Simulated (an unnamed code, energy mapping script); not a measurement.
# EuO in the rock-salt structure: exchange couplings from total energies

How strongly do the moments of EuO in the rock-salt structure couple under LDA+U (7.2 eV)? The plan is to run several orders and fit a Heisenberg model.

Calculated with the unnamed code; LDA with U = 7.2 eV on Eu f, ortho-atomic projectors, rVV10 dispersion, k-point spacing 0.12 1/Å, starting moments of 1.0 μB; plane waves, U on orthogonalised atomic orbitals unless named otherwise, collinear spin, no spin–orbit coupling.

### 1. The structure

Symmetry: Fm-3m, No. 225, cubic system. Conventional cell: a = 5.180 Å, b = 5.180 Å, c = 5.180 Å, α = 90.00°, β = 90.00°, γ = 90.00°. Eu has 6 O at 2.59 Å nearest. Nearest to O lie 6 Eu at 2.59 Å. rocksalt prototype, lattice guessed from radii. Farther neighbours and most contacts between anions are not listed.

As a file:

```cif
data_structure
_symmetry_space_group_name_H-M 'Fm-3m'
_symmetry_Int_Tables_number 225
_cell_length_a 5.1798
_cell_length_b 5.1798
_cell_length_c 5.1798
_cell_angle_alpha 90.000
_cell_angle_beta 90.000
_cell_angle_gamma 90.000
_cell_volume 138.98
loop_
_atom_site_label
_atom_site_type_symbol
_atom_site_symmetry_multiplicity
_atom_site_Wyckoff_symbol
_atom_site_fract_x
_atom_site_fract_y
_atom_site_fract_z
_atom_site_occupancy
Eu1 Eu 4 a 0.00000 0.00000 0.00000 1
O1 O 4 b 0.50000 0.00000 0.00000 1
```

This cell was built for the study (rocksalt prototype, lattice guessed from radii), not taken from an experiment; the compound need not form in this structure.

The cell was relaxed beforehand in the unnamed code under PBE with U = 6 eV on Eu f, ortho-atomic projectors, from parallel moments.

The U corrects the self-interaction that lets semilocal functionals spread d and f electrons too far. Its value here is typed, not computed. Settings are also changed on purpose: rVV10 dispersion, k-point spacing 0.12 1/Å, starting moments of 1.0 μB.

### 2. Seed run in the crystal's own cell

A corrected shell can settle in several orbital fillings. One parallel run, with an occupation width a fifth wider than the orders use, therefore is to supply the occupation matrices.

input.yaml

```yaml
crystal:
  lattice:
    - [0.0, 2.58989784, 2.58989784]
    - [2.58989784, 0.0, 2.58989784]
    - [2.58989784, 2.58989784, 0.0]
  atoms:
    - { symbol: Eu, position: [0.0, 0.0, 0.0], spin: 1.0 }
    - { symbol: O, position: [0.5, 0.5, 0.5] }
magnetization:
  spin_polarized: true
kpoints:
  mp_grid: { grid: [18, 18, 18] }
hamiltonian:
  xc: lda
  hubbard:
    sites: [{ species: Eu, l: f, u_eff: 7.2 }]
    projectors: ortho-atomic
  dispersion: rvv10
scf:
  occupations: { method: fermi_dirac, width: 0.06 }
output:
  eigenvalues: true
```

Started as:

```
> dft run input.yaml --threads 4 --pin off --max-ram 8192MiB --backend cpu --events-out ev --progress --plain --runs-dir out
```

Output:

```text
Error: inconsistent input (hamiltonian.dispersion, hamiltonian.xc): `dispersion: rvv10` has no canonical (b, C) pairing for the chosen semilocal exchange/correlation — only rPW86-x + PBE96-c (the original rVV10) and r²SCAN are tabulated
```

Run time: 0.04 s. Hardware: 4 threads of Arm Neoverse N1, shared host; peak memory 0.028 GiB.

The input was rejected at the start.

The program's message: “Error: inconsistent input (hamiltonian.dispersion, hamiltonian.xc): `dispersion: rvv10` has no canonical (b, C) pairing for the chosen semilocal exchange/correlation — only rPW86-x + PBE96-c (the orig …”

No matrices came of it, so the orders below start without them.

### 3. Run 1 (parallel; cell A, 4 atoms)

Each cell gets its own parallel run on the same mesh, so that most of the mesh error cancels in the differences.

input.yaml, the sections that differ from step 2:

```yaml
crystal:
  lattice:
    - [0.0, -2.58989784, -2.58989784]
    - [0.0, 2.58989784, -2.58989784]
    - [5.17979568, 0.0, 0.0]
  atoms:
    - { symbol: Eu, position: [0.5, 0.5, 0.5], spin: 1.0 }
    - { symbol: Eu, position: [0.0, 0.0, 0.0], spin: 1.0 }
    - { symbol: O, position: [0.5, 0.5, 0.0] }
    - { symbol: O, position: [0.0, 0.0, 0.5] }
kpoints:
  mp_grid: { grid: [15, 15, 11] }
scf:
  occupations: { method: fermi_dirac, width: 0.05 }
# magnetization, hamiltonian, output: as in step 2
```

Output:

```text
Error: inconsistent input (hamiltonian.dispersion, hamiltonian.xc): `dispersion: rvv10` has no canonical (b, C) pairing for the chosen semilocal exchange/correlation — only rPW86-x + PBE96-c (the original rVV10) and r²SCAN are tabulated
```

Run time: 0.04 s. Hardware: 4 threads; peak memory 0.029 GiB.

The program refused the input before any cycle.

The program's message: “Error: inconsistent input (hamiltonian.dispersion, hamiltonian.xc): `dispersion: rvv10` has no canonical (b, C) pairing for the chosen semilocal exchange/correlation — only rPW86-x + PBE96-c (the orig …”

### 4. Run 2 (parallel; cell B, 4 atoms)

The parallel order again, as the reference for this cell.

input.yaml, the sections that differ from step 3:

```yaml
crystal:
  lattice:
    - [0.0, -2.58989784, -2.58989784]
    - [-2.58989784, 0.0, -2.58989784]
    - [2.58989784, 2.58989784, -5.17979568]
  atoms:
    - { symbol: Eu, position: [0.5, 0.5, 0.5], spin: 1.0 }
    - { symbol: Eu, position: [0.0, 0.0, 0.0], spin: 1.0 }
    - { symbol: O, position: [0.75, 0.75, 0.75] }
    - { symbol: O, position: [0.25, 0.25, 0.25] }
kpoints:
  mp_grid: { grid: [17, 17, 17] }
# magnetization, hamiltonian, scf, output: as in step 3
```

Output:

```text
Error: inconsistent input (hamiltonian.dispersion, hamiltonian.xc): `dispersion: rvv10` has no canonical (b, C) pairing for the chosen semilocal exchange/correlation — only rPW86-x + PBE96-c (the original rVV10) and r²SCAN are tabulated
```

Elapsed: 0.04 s, on 4 threads; peak memory 0.029 GiB.

The input was rejected at the start.

The program's message: “Error: inconsistent input (hamiltonian.dispersion, hamiltonian.xc): `dispersion: rvv10` has no canonical (b, C) pairing for the chosen semilocal exchange/correlation — only rPW86-x + PBE96-c (the orig …”

### 5. Parallel start in cell C (6 atoms)

A new cell needs its own zero of energy.

input.yaml, the sections that differ from step 4:

```yaml
crystal:
  lattice:
    - [0.0, 2.58989784, 2.58989784]
    - [0.0, 2.58989784, -2.58989784]
    - [-7.76969352, -2.58989784, 0.0]
  atoms:
    - { symbol: Eu, position: [0.0, 0.0, 0.0], spin: 1.0 }
    - { symbol: Eu, position: [0.333333333, 0.333333333, 0.666666667], spin: 1.0 }
    - { symbol: Eu, position: [0.666666667, 0.666666667, 0.333333333], spin: 1.0 }
    - { symbol: O, position: [0.833333333, 0.833333333, 0.666666667] }
    - { symbol: O, position: [0.166666667, 0.166666667, 0.333333333] }
    - { symbol: O, position: [0.5, 0.5, 0.0] }
kpoints:
  mp_grid: { grid: [15, 15, 15] }
# magnetization, hamiltonian, scf, output: as in step 4
```

Output:

```text
Error: inconsistent input (hamiltonian.dispersion, hamiltonian.xc): `dispersion: rvv10` has no canonical (b, C) pairing for the chosen semilocal exchange/correlation — only rPW86-x + PBE96-c (the original rVV10) and r²SCAN are tabulated
```

The job ended after 0.04 s (4 threads; peak memory 0.029 GiB).

The input was rejected at the start.

The program's message: “Error: inconsistent input (hamiltonian.dispersion, hamiltonian.xc): `dispersion: rvv10` has no canonical (b, C) pairing for the chosen semilocal exchange/correlation — only rPW86-x + PBE96-c (the orig …”

### 6. Parallel start in cell D (6 atoms)

The parallel order again, as the reference for this cell.

input.yaml, the sections that differ from step 5:

```yaml
crystal:
  lattice:
    - [0.0, 2.58989784, 2.58989784]
    - [-2.58989784, 0.0, -2.58989784]
    - [-5.17979568, -5.17979568, 5.17979568]
  atoms:
    - { symbol: Eu, position: [0.0, 0.0, 0.0], spin: 1.0 }
    - { symbol: Eu, position: [0.333333333, 0.666666667, 0.666666667], spin: 1.0 }
    - { symbol: Eu, position: [0.666666667, 0.333333333, 0.333333333], spin: 1.0 }
    - { symbol: O, position: [0.666666667, 0.333333333, 0.833333333] }
    - { symbol: O, position: [0.0, 0.0, 0.5] }
    - { symbol: O, position: [0.333333333, 0.666666667, 0.166666667] }
kpoints:
  mp_grid: { grid: [17, 17, 6] }
# magnetization, hamiltonian, scf, output: as in step 5
```

Output:

```text
Error: inconsistent input (hamiltonian.dispersion, hamiltonian.xc): `dispersion: rvv10` has no canonical (b, C) pairing for the chosen semilocal exchange/correlation — only rPW86-x + PBE96-c (the original rVV10) and r²SCAN are tabulated
```

Run time: 0.04 s. Hardware: 4 threads; peak memory 0.029 GiB.

The input was rejected at the start.

The program's message: “Error: inconsistent input (hamiltonian.dispersion, hamiltonian.xc): `dispersion: rvv10` has no canonical (b, C) pairing for the chosen semilocal exchange/correlation — only rPW86-x + PBE96-c (the orig …”

### 7. Order 5: parallel, cell E of 6 atoms

The parallel order again, as the reference for this cell.

input.yaml, the sections that differ from step 6:

```yaml
crystal:
  lattice:
    - [0.0, -2.58989784, -2.58989784]
    - [-5.17979568, 0.0, 0.0]
    - [2.58989784, 5.17979568, -2.58989784]
  atoms:
    - { symbol: Eu, position: [0.666666667, 0.666666667, 0.333333333], spin: 1.0 }
    - { symbol: Eu, position: [0.333333333, 0.333333333, 0.666666667], spin: 1.0 }
    - { symbol: Eu, position: [0.0, 0.0, 0.0], spin: 1.0 }
    - { symbol: O, position: [0.666666667, 0.166666667, 0.333333333] }
    - { symbol: O, position: [0.333333333, 0.833333333, 0.666666667] }
    - { symbol: O, position: [0.0, 0.5, 0.0] }
kpoints:
  mp_grid: { grid: [16, 16, 16] }
# magnetization, hamiltonian, scf, output: as in step 6
```

Output:

```text
Error: inconsistent input (hamiltonian.dispersion, hamiltonian.xc): `dispersion: rvv10` has no canonical (b, C) pairing for the chosen semilocal exchange/correlation — only rPW86-x + PBE96-c (the original rVV10) and r²SCAN are tabulated
```

It took 0.04 s on 4 threads; peak memory 0.029 GiB.

The program refused the input before any cycle.

The program's message: “Error: inconsistent input (hamiltonian.dispersion, hamiltonian.xc): `dispersion: rvv10` has no canonical (b, C) pairing for the chosen semilocal exchange/correlation — only rPW86-x + PBE96-c (the orig …”

### 8. The fit

Each energy difference is a sum of couplings weighted by the pairs that the order reverses. A few near shells are fitted to the differences by least squares. Energies are those extrapolated to zero occupation width, not the free energies F.

No pair of orders in one cell converged with its signs kept, so no coupling can be fitted.

### 9. Results

| Quantity | Value |
| --- | --- |
| couplings | not obtained |

The program refused these inputs, so nothing was computed.

[Logs and program files are shortened in this print: banners, set-up blocks, solver, clock and traceback lines can be left out without a mark of their own.]

[Logs are printed without paths, hosts, clocks, repeated set-up lines and the standing remarks that a program may print on its own settings, such as how far it seeks lower states.]

[Hosts, paths, dates, database ids (printed as entryN), source tags and the programs' standing remarks are cut or masked in the printed files.]

[Where a cell is said to come from a database of computed structures, the database is the Materials Project.]
